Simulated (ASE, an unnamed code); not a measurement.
**A ladder of settings on W(110)/C(100) interface (96 atoms)**

One fixed geometry of W(110)/C(100) interface (96 atoms) is solved on a ladder of settings. A setting counts as converged where the r.m.s. difference of forces stays under 1 % of the r.m.s. force.

Method: Kohn-Sham DFT, PBE, PAW (set soft_2), plane waves, in the unnamed code.

**1. Set-up**

The cell holds 96 atoms: 24 W and 72 C. Its edges and angles: a = 7.976 Å, b = 7.567 Å, c = 24.830 Å, α = 90.0°, β = 90.0°, γ = 108.4°. It derives from W and C. Bcc W(110), 3 repeat layers, 8 surface cells, strained +2.88 and -2.40 %; diamond-structure C(100), 4 layers, 9 cells, +0.00 and -0.00 %; outer planes 2.12 Å apart, 12 Å of vacuum above; not relaxed, displaced by a Gaussian of 0.02 Å. Regions: W, 24 atoms (24 W); C, 72 atoms (72 C). Vacuum lies along c.

Limits known from the start: The host structure and its lattice constant were typed by rule, without a check against the phase diagram. No spin–orbit coupling is included, so levels derived from the heavy atoms are approximate.

**2. Plane-wave single point**

The first run fixes the reference, at a cutoff of 420 eV.

Input file input.yaml:

```yaml
crystal:
  lattice:
    - [7.9761, 0.0, 0.0]
    - [-2.39279, 7.1784, 0.0]
    - [0.0, 0.0, 24.82973]
  atoms:
    - { symbol: W, position: [0.25126, 0.74895, 0.2421] }
    - { symbol: W, position: [0.37559, 0.62455, 0.33231] }
    - { symbol: W, position: [0.25112, 0.74788, 0.42179] }
    - { symbol: W, position: [0.62492, 0.87222, 0.24051] }
    - { symbol: W, position: [0.74865, 0.7508, 0.32976] }
    - { symbol: W, position: [0.62387, 0.88003, 0.42123] }
    - { symbol: W, position: [0.12016, 0.37002, 0.24241] }
    - { symbol: W, position: [0.24986, 0.24872, 0.33211] }
    - { symbol: W, position: [0.12699, 0.37564, 0.42097] }
    - { symbol: W, position: [0.49785, 0.49987, 0.24109] }
    - { symbol: W, position: [0.6195, 0.37153, 0.33123] }
    - { symbol: W, position: [0.50181, 0.50386, 0.4214] }
    - { symbol: W, position: [0.87338, 0.62707, 0.24165] }
    - { symbol: W, position: [0.99812, 0.50228, 0.33077] }
    - { symbol: W, position: [0.87698, 0.62725, 0.42022] }
    - { symbol: W, position: [0.00158, 0.00379, 0.24345] }
    - { symbol: W, position: [0.12057, 0.87283, 0.33179] }
    - { symbol: W, position: [0.99952, 0.99613, 0.42264] }
    - { symbol: W, position: [0.3731, 0.12514, 0.2419] }
    - { symbol: W, position: [0.50258, 0.00179, 0.33282] }
    - { symbol: W, position: [0.37428, 0.12903, 0.42134] }
    - { symbol: W, position: [0.75223, 0.2501, 0.24297] }
    - { symbol: W, position: [0.87784, 0.12612, 0.33361] }
    - { symbol: W, position: [0.75139, 0.2509, 0.42259] }
    - { symbol: C, position: [0.22137, 0.54771, 0.5073] }
    - { symbol: C, position: [0.05421, 0.15651, 0.54363] }
    - { symbol: C, position: [0.05033, 0.32084, 0.57712] }
    - { symbol: C, position: [0.21512, 0.38073, 0.61591] }
    - { symbol: C, position: [0.21915, 0.2128, 0.6524] }
    - { symbol: C, position: [0.05166, 0.49712, 0.68574] }
    - { symbol: C, position: [0.05414, 0.32482, 0.72254] }
    - { symbol: C, position: [0.21938, 0.37902, 0.75788] }
    - { symbol: C, position: [0.21957, 0.21264, 0.50651] }
    - { symbol: C, position: [0.05116, 0.83071, 0.54312] }
    - { symbol: C, position: [0.04866, 0.99641, 0.57962] }
    - { symbol: C, position: [0.21623, 0.05357, 0.61385] }
    - { symbol: C, position: [0.22226, 0.8857, 0.65005] }
    - { symbol: C, position: [0.05061, 0.16017, 0.68658] }
    - { symbol: C, position: [0.05416, 0.99568, 0.72263] }
    - { symbol: C, position: [0.21769, 0.04476, 0.75875] }
    - { symbol: C, position: [0.21804, 0.88335, 0.50822] }
    - { symbol: C, position: [0.05034, 0.49351, 0.54301] }
    - { symbol: C, position: [0.0506, 0.65914, 0.57753] }
    - { symbol: C, position: [0.2187, 0.71635, 0.61371] }
    - { symbol: C, position: [0.21918, 0.54862, 0.65083] }
    - { symbol: C, position: [0.05552, 0.8332, 0.68579] }
    - { symbol: C, position: [0.04731, 0.65902, 0.72237] }
    - { symbol: C, position: [0.22214, 0.71665, 0.75706] }
    - { symbol: C, position: [0.88753, 0.44123, 0.50726] }
    - { symbol: C, position: [0.71553, 0.04895, 0.5439] }
    - { symbol: C, position: [0.71589, 0.21353, 0.57844] }
    - { symbol: C, position: [0.88402, 0.26958, 0.61362] }
    - { symbol: C, position: [0.88825, 0.10467, 0.64951] }
    - { symbol: C, position: [0.71736, 0.38482, 0.68471] }
    - { symbol: C, position: [0.71676, 0.21178, 0.7225] }
    - { symbol: C, position: [0.88478, 0.27012, 0.75849] }
    - { symbol: C, position: [0.8877, 0.10936, 0.50773] }
    - { symbol: C, position: [0.72191, 0.71411, 0.54352] }
    - { symbol: C, position: [0.72754, 0.88579, 0.57931] }
    - { symbol: C, position: [0.88838, 0.94167, 0.6153] }
    - { symbol: C, position: [0.87859, 0.77042, 0.64965] }
    - { symbol: C, position: [0.71964, 0.05131, 0.68602] }
    - { symbol: C, position: [0.71858, 0.88408, 0.72329] }
    - { symbol: C, position: [0.8814, 0.93366, 0.75803] }
    - { symbol: C, position: [0.87976, 0.77171, 0.50662] }
    - { symbol: C, position: [0.72498, 0.38225, 0.54297] }
    - { symbol: C, position: [0.71715, 0.55027, 0.57968] }
    - { symbol: C, position: [0.88723, 0.60502, 0.61441] }
    - { symbol: C, position: [0.88847, 0.43546, 0.65075] }
    - { symbol: C, position: [0.71996, 0.715, 0.68598] }
    - { symbol: C, position: [0.71669, 0.54958, 0.72336] }
    - { symbol: C, position: [0.88356, 0.60836, 0.75771] }
    - { symbol: C, position: [0.54998, 0.3272, 0.50731] }
    - { symbol: C, position: [0.38641, 0.93839, 0.54342] }
    - { symbol: C, position: [0.38229, 0.10352, 0.57897] }
    - { symbol: C, position: [0.5503, 0.15807, 0.61437] }
    - { symbol: C, position: [0.55161, 0.99131, 0.65001] }
    - { symbol: C, position: [0.38889, 0.26853, 0.68652] }
    [... 12 atom lines left out ...]
    - { symbol: C, position: [0.38236, 0.43725, 0.57863] }
    - { symbol: C, position: [0.55335, 0.49153, 0.61537] }
    - { symbol: C, position: [0.54925, 0.32676, 0.65059] }
    - { symbol: C, position: [0.38455, 0.6068, 0.68595] }
    - { symbol: C, position: [0.38081, 0.43552, 0.7223] }
    - { symbol: C, position: [0.54941, 0.4913, 0.75996] }
kpoints:
  mp_grid: { grid: [2, 2, 1] }
hamiltonian:
  xc: pbe
scf:
  occupations: { method: fermi_dirac, width: 0.05 }
output:
  forces: true
  populations: true
  dos:
    method: { smearing: { sigma: 0.15 } }
    de: 0.1
    projected:
      site_lists:
        C: [24, 25, 26, 27, 28, 29, 30, 31, 32, 33, 34, 35, 36, 37, 38, 39, 40, 41, 42, 43, 44, 45, 46, 47, 48, 49, 50, 51, 52, 53, 54, 55, 56, 57, 58, 59, 60, 61, 62, 63, 64, 65, 66, 67, 68, 69, 70, 71, 72, 73, 74, 75, 76, 77, 78, 79, 80, 81, 82, 83, 84, 85, 86, 87, 88, 89, 90, 91, 92, 93, 94, 95]
        W: [0, 1, 2, 3, 4, 5, 6, 7, 8, 9, 10, 11, 12, 13, 14, 15, 16, 17, 18, 19, 20, 21, 22, 23]
  eigenvalues: true
  bader: true
  write_density: true
  write_potential: true
  volumetric_format: npy
  elf: true
```

The run is started by

```console
$ dft run input.yaml --threads 4 --pin off --max-ram 8192MiB --backend cpu --events-out ev --progress --plain --runs-dir out
```

Numbers of over 12 decimals in the logs are rounded to 6 here.

Output:

```text
Engine: dft, x86_64-unknown-linux-gnu
Pseudopotentials: kind: paw
Pseudopotential: W, paw, valence charge 14, recommended cutoff 420 eV (normal), W.paw
Pseudopotential: C, paw, valence charge 4, recommended cutoff 420 eV (normal), C.paw
[... 5 lines on functional and potentials left out ...]
Crystal: 96 atoms, lattice volume = 1421.642 Å³
Basis set: ecut = 420 eV, 27815 PW (Γ), exchange–correlation on 108×108×360 points (8 copies of the dense FFT grid, shifted against one another)
Bands: 408, of which v1, the nominal top of the filled ones, is band 312 counted from 1 (311 counted from 0)
Symmetry: 1 space group operations
Space group: P1 (ITA 1), of the structure as read, at distance tolerance 1.1e-4 Å
k-points: 4
[... 5 lines on functional and potentials left out ...]
Initial density: superposition of atomic densities (neutral atoms: chi_scale 0, normalization atom), corrected by the library's trained network
Initial wavefunctions: pseudopotential atomic-orbital guess
Functional: x = pbe(κ = 0.804, μ = 0.219515), c = pbe(β = 0.066725)
SCF iter   1: F=—  HF=-267234.628071 eV  |F-HF|=—  |Δ(HF+E_count)|=         —  Δρ=3.38e-2  dr2=3.95e2  ethr=1.77e-3  ⟨swp⟩=9.5  Hψ=7925  notcnv=0  defer=175
preconditioner: auto → LDOS  [metal: Δε(μ)=0.103 eV  Ē_g=10.022 eV  σ=0.050 eV  W_gap=0.47  n_scr=314 (ndim 8)  ℏωp=20.5 eV  f_vac=0.351  D(μ)=20.13/eV (n_scr^D=88)  β→1.0]
SCF iter   2: F=—  HF=-267229.392637 eV  |F-HF|=—  |Δ(HF+E_count)|=    5.24e0  Δρ=2.04e-2  dr2=4.22e1  ethr=1.77e-3  ⟨swp⟩=2.8  Hψ=2405  notcnv=0  defer=274
SCF iter   3: F=—  HF=-267228.014787 eV  |F-HF|=—  |Δ(HF+E_count)|=    1.38e0  Δρ=4.95e-3  dr2=1.99e0  ethr=1.77e-3  ⟨swp⟩=2.0  Hψ=1802  notcnv=0  defer=274
SCF iter   4: F=—  HF=-267227.949715 eV  |F-HF|=—  |Δ(HF+E_count)|=   6.51e-2  Δρ=1.57e-3  dr2=8.52e-2  ethr=3.19e-4  ⟨swp⟩=2.5  Hψ=2225  notcnv=0  defer=267
SCF iter   5: F=—  HF=-267227.944508 eV  |F-HF|=—  |Δ(HF+E_count)|=   5.21e-3  Δρ=1.03e-3  dr2=4.10e-2  ethr=1.37e-5  ⟨swp⟩=2.8  Hψ=2423  notcnv=0  defer=267
SCF iter   6: F=—  HF=-267227.941772 eV  |F-HF|=—  |Δ(HF+E_count)|=   2.74e-3  Δρ=3.01e-4  dr2=3.18e-3  ethr=6.56e-6  ⟨swp⟩=2.2  Hψ=1919  notcnv=0  defer=267
SCF iter   7: F=—  HF=-267227.941801 eV  |F-HF|=—  |Δ(HF+E_count)|=   2.91e-5  Δρ=9.64e-5  dr2=2.58e-4  ethr=5.10e-7  ⟨swp⟩=2.5  Hψ=2065  notcnv=0  defer=267
SCF iter   8: F=—  HF=-267227.941805 eV  |F-HF|=—  |Δ(HF+E_count)|=   3.36e-6  Δρ=3.60e-5  dr2=3.66e-5  ethr=4.13e-8  ⟨swp⟩=3.0  Hψ=2262  notcnv=0  defer=267
SCF iter   9: F=—  HF=-267227.943190 eV  |F-HF|=—  |Δ(HF+E_count)|=   1.38e-3  Δρ=1.22e-5  dr2=5.33e-6  ethr=5.86e-9  ⟨swp⟩=2.8  Hψ=2374  notcnv=0  defer=267
SCF iter  10: F=—  HF=-267227.943191 eV  |F-HF|=—  |Δ(HF+E_count)|=   1.76e-6  Δρ=4.93e-6  dr2=6.17e-7  ethr=8.54e-10  ⟨swp⟩=2.5  Hψ=2232  notcnv=0  defer=267
SCF iter  11: F=-267227.943192 eV  HF=-267227.943192 eV  |F-HF|=1.45e-8  |Δ(HF+E_count)|=   3.48e-7  Δρ=1.89e-6  dr2=9.04e-8  ethr=1.60e-11  ⟨swp⟩=31.8  Hψ=18960  notcnv=0
SCF 1 converged in 11 iterations: F = -267227.943192 eV  dr2 = 9.04e-8
  greatest PAW one-centre occupation: 1.000 electrons in one spin orbital (limit 2), on the W atom at site 18 (counted from 0), in its partial waves of l = 0
WARN: The output density's exchange-correlation potential varies sharply where the density is thin. Do not read a vacuum level from v_tot or v_xc, or from such a field of the output density. On a cell that repeats whose density bears no net charge and no dipole along the vacuum's axis use v_es (v_loc + v_h of the components); [...]
SCF converged after 11 iterations
Free energy (F): -267227.943192 eV
Harris-Foulkes:  -267227.943192 eV  (|F-HF|=1.45e-8)
Internal energy: -267227.729537 eV  (E = F + TS)
E sigma→0 (E₀):  -267227.836364 eV
Entropy (-TS):   -0.213655 eV (-2.226 meV/atom)
Fermi energy:    7.338334 eV
--- Per-component energies (eV) ---
  E_band       = -7438.237881
  E_kinetic    = 17191.136123
  E_local      = -460698.145106  (includes V_loc(G=0)·N_el)
  E_nonlocal   = 1944.654268
  E_hartree    = 223772.060957
  E_xc         = -9824.415138
  E_vxc        = -9965.596866  (∫ρ·V_xc dr)
  E_paw        = -212624.436085  (= ΣΔE_a)
  E_vpaw       = -3454.411818  (= ΣTr[D̂ρ^β])
  E_aug_tail   = -0.000865  (compensation charges beyond the density's cutoff)
  E_ewald      = 173011.416307
  E_smearing   = -0.213655  (= −TS)
  E_closure    = 0.000000  (closes the sum)
  Σ components = -267227.943192   (vs F -267227.943192, Δ=0.00e0)
--- Forces (eV/Å), atoms counted from 1 ---
  atom   1  W     -0.07106363     0.13157832     0.77401348
  atom   2  W     -0.12281200     0.08197669    -1.15526782
  atom   3  W     -1.00828843    -0.03054816     2.12078293
  atom   4  W     -0.20030845     0.24468579     0.96444216
  atom   5  W     -0.00238128    -0.14740548    -0.20428496
  atom   6  W     -1.12303516    -0.84172717     2.41257848
  atom   7  W     -0.04487966     0.49535009     0.56057791
  atom   8  W      0.00607525     0.06481492    -0.32239036
  atom   9  W      1.07645511     0.69944513     2.21389686
  atom  10  W      0.07412796    -0.08818077     0.78760316
  atom  11  W      0.68916356     0.48262456    -0.30794404
  atom  12  W      1.14171244     0.23999514     2.00043973
  atom  13  W     -0.01252240    -0.19119320     0.53123500
  atom  14  W      0.38156073    -0.40211711    -0.30005531
[...]
atom  95  C      1.17259196     0.56432212     2.27543676
  atom  96  C     -0.05386376     0.15635513    -2.79682130
  max |Σ_I F_I| component: 9.83e-5 eV/Å
--- Band table (eV) ---
  k-point 0: bands = ["-67.0592", "-67.0304", "-67.0262", "-66.9572", [... 392 levels ...], "12.6114", "12.6391", "12.7010", "12.9299", "13.0169", "13.0425", "13.0836", "13.1038", "13.1962", "13.3553", "13.4875", "13.5150"]
[...]
--- Löwdin populations: 96 sites ---
  site symbol       q [e]
     0      W     13.8879
     1      W     13.8291
     2      W     13.6156
[...]
95      C      4.0208
  spilling = 0.007151 (of n_electrons = 624.000000)
--- Bader charges: 96 sites ---
  site symbol  charge [e]  shift [e]
     0      W     -0.0364     0.0000
     1      W      0.0405     0.0000
     2      W      0.4098     0.0002
[...]
95      C     -0.0516     0.0005
  estimated error of the sums over rays = 1.2e-3 e
```

Elapsed: 9.7 min, on 4 threads of Intel Xeon Platinum 8259CL at 2.50GHz (Skylake/Cascade Lake), shared host; peak memory 5.9 GiB.

The program notes that it cut back its work space to fit the memory limit and the exchange-correlation potential is rough where the density is thin.

The run gave:

* free energy: -267227.9432 eV
* free energy per atom: -2783.6244 eV/atom
* SCF cycles: 11
* r.m.s. force component: 1.051 eV/Å
* longest force: 3.428 eV/Å
* Fermi energy: 7.338 eV
* levels partly filled by over 2 per cent: 19
* spilling of the projection: 0.007151

The r.m.s. force component of 1.1 eV/Å sets the scale for the differences below.

**3. Cutoff 200 eV**

The basis is cut, and this run measures the price in accuracy. It goes from 420 to 200 eV.

input.yaml, as its differences from that of step 2:

```diff
@@ -17,3 +17,3 @@
   dos:
-    method: { smearing: { sigma: 0.15 } }
+    method: { smearing: { sigma: 0.08 } }
     de: 0.1
@@ -24,6 +24,3 @@
   eigenvalues: true
-  bader: true
-  write_density: true
-  write_potential: true
-  volumetric_format: npy
-  elf: true
+basis:
+  ecutwfc: "200 eV"
```

Output:

```text
Warning: basis.ecutwfc = 200 eV is below the records' recommended 420 eV, and the density's cutoff is lower with it unless basis.ecutrho_ratio is high enough to keep the records' density cutoff: compare with a run at a higher cutoff
[...]
Crystal: 96 atoms, lattice volume = 1421.642 Å³
Basis set: ecut = 200 eV, 9149 PW (Γ), exchange–correlation on 80×72×240 points (8 copies of the dense FFT grid, shifted against one another)
Bands: 408, of which v1, the nominal top of the filled ones, is band 312 counted from 1 (311 counted from 0)
Symmetry: 1 space group operations
[...]
k-points: 4
[...]
SCF iter   1: F=—  HF=-267036.385134 eV  |F-HF|=—  |Δ(HF+E_count)|=         —  Δρ=5.81e-2  dr2=2.96e2  ethr=1.77e-3  ⟨swp⟩=8.8  Hψ=8063  notcnv=0  defer=142
[...]
SCF iter  12: F=-267025.282659 eV  HF=-267025.282659 eV  |F-HF|=9.41e-8  |Δ(HF+E_count)|=   7.18e-7  Δρ=1.23e-6  dr2=6.22e-8  ethr=1.60e-11  ⟨swp⟩=21.8  Hψ=10334  notcnv=0
SCF 1 converged in 12 iterations: F = -267025.282659 eV  dr2 = 6.22e-8
[...]
SCF converged after 12 iterations
Free energy (F): -267025.282659 eV
[...]
Internal energy: -267025.043188 eV  (E = F + TS)
E sigma→0 (E₀):  -267025.162924 eV
Entropy (-TS):   -0.239472 eV (-2.494 meV/atom)
Fermi energy:    7.527043 eV
[...]
--- Forces (eV/Å), atoms counted from 1 ---
  atom   1  W     -0.04610627     0.18796750     0.55743978
  atom   2  W     -0.14089579     0.09849073    -0.97505059
  atom   3  W     -0.95494060    -0.04627691     2.27622119
  atom   4  W     -0.16780487     0.15362219     0.75328977
  atom   5  W      0.00621567    -0.12713381    -0.25047932
  atom   6  W     -1.11859717    -0.54887493     2.40271189
  atom   7  W     -0.11424020     0.31120034     0.40861997
  atom   8  W      0.03103008     0.12053702    -0.23576227
  atom   9  W      0.96563327     0.75883527     2.14282936
  atom  10  W      0.09273062    -0.08340597     0.55779697
  atom  11  W      0.65196080     0.36575352    -0.35663566
  atom  12  W      1.06951398     0.35515189     2.10595164
  atom  13  W     -0.00125733    -0.18980860     0.43059323
  atom  14  W      0.33030016    -0.28960255    -0.23022281
[...]
atom  95  C      1.08084001     0.54340915     2.04301291
  atom  96  C     -0.08626859     0.09598658    -0.78559958
  max |Σ_I F_I| component: 1.49e-4 eV/Å
--- Band table (eV) ---
[...]
--- Löwdin populations: 96 sites ---
  site symbol       q [e]
     0      W     13.9063
     1      W     13.8454
     2      W     13.6405
[...]
95      C      4.0248
  spilling = 0.006572 (of n_electrons = 624.000000)
```

Run time: 40 s. Hardware: 4 threads; peak memory 3.8 GiB; 2.4 min of CPU time.

The program notes that the cutoff lies under the one recommended for these potentials.

Forces differ from the reference by 452 meV/Å r.m.s., 43 % of their size, far over a tolerance of 1 %; the energy by +2111 meV/atom. The setting is coarser than the default on purpose.

**4. Γ point alone**

Γ alone is the cheapest sampling; it is sound only if the cell is large enough.

input.yaml, as its differences from that of step 3:

```diff
@@ -8,3 +8,3 @@
 kpoints:
-  mp_grid: { grid: [2, 2, 1] }
+  mp_grid: { grid: [1, 1, 1] }
 hamiltonian:
@@ -15,3 +15,3 @@
   forces: true
-  populations: true
+  populations: intrinsic
   dos:
@@ -24,3 +24 @@
   eigenvalues: true
-basis:
-  ecutwfc: "200 eV"
```

Output:

```text
[...]
Crystal: 96 atoms, lattice volume = 1421.642 Å³
Basis set: ecut = 420 eV, 27815 PW (Γ), exchange–correlation on 108×108×360 points (8 copies of the dense FFT grid, shifted against one another)
Bands: 408, of which v1, the nominal top of the filled ones, is band 312 counted from 1 (311 counted from 0)
Symmetry: 1 space group operations
[...]
k-points: 1
[...]
SCF iter   1: F=—  HF=-267236.759715 eV  |F-HF|=—  |Δ(HF+E_count)|=         —  Δρ=2.31e-2  dr2=1.64e2  ethr=1.77e-3  ⟨swp⟩=9.0  Hψ=2093  notcnv=0  defer=41
[...]
SCF iter  14: F=-267233.305058 eV  HF=-267233.305058 eV  |F-HF|=5.80e-8  |Δ(HF+E_count)|=   2.32e-8  Δρ=1.71e-6  dr2=8.98e-8  ethr=1.60e-11  ⟨swp⟩=28.0  Hψ=2816  notcnv=0
SCF 1 converged in 14 iterations: F = -267233.305058 eV  dr2 = 8.98e-8
[...]
SCF converged after 14 iterations
Free energy (F): -267233.305058 eV
[...]
Internal energy: -267233.158854 eV  (E = F + TS)
E sigma→0 (E₀):  -267233.231956 eV
Entropy (-TS):   -0.146204 eV (-1.523 meV/atom)
Fermi energy:    7.439426 eV
[...]
--- Forces (eV/Å), atoms counted from 1 ---
  atom   1  W     -0.30659194     0.10449413     1.03253347
  atom   2  W     -0.07515928     0.21972203    -1.81044408
  atom   3  W     -1.28979775     0.26234902     2.32930199
  atom   4  W     -0.04195922     0.52828839     1.42357043
  atom   5  W      0.11828717    -0.25613902    -0.55650152
  atom   6  W     -1.34792512    -1.27518385     3.14478254
  atom   7  W      0.32748036     0.65756535     0.85885765
  atom   8  W     -0.19912965    -0.02535831    -0.41903318
  atom   9  W      1.39299662     0.98325717     3.45375407
  atom  10  W     -0.10436986    -0.24388111     1.03664400
  atom  11  W      0.80912340     0.60157211    -0.70870739
  atom  12  W      1.43067895     0.18744199     2.42837786
  atom  13  W      0.22308463    -0.17103930     1.06295795
  atom  14  W      0.17308392    -0.48437195    -0.79267561
[...]
atom  95  C      1.20340919     0.56931959     2.10021643
  atom  96  C     -0.12004371     0.15565756    -2.89596354
  max |Σ_I F_I| component: 1.06e-4 eV/Å
--- Band table (eV) ---
[...]
--- intrinsic populations: 96 sites ---
  site symbol       q [e]
     0      W     14.0416
     1      W     13.9352
     2      W     13.7022
[...]
95      C      4.0408
  spilling = 0.000000 (of n_electrons = 624.000000)
```

Run time: 27 s. Hardware: 4 threads; peak memory 2 GiB; 95 s of CPU time.

Forces differ from the reference by 210 meV/Å r.m.s., 20 % of their size, far over a tolerance of 1 %; the energy by -56 meV/atom. The setting is coarser than the default on purpose.

(Continued in part 2 of 2.)

[Logs are printed without paths, hosts, clocks, repeated set-up lines and the standing remarks that a program may print on its own settings, such as how far it seeks lower states.]

[Hosts, paths, dates, database ids (printed as entryN), source tags and the programs' standing remarks are cut or masked in the printed files.]
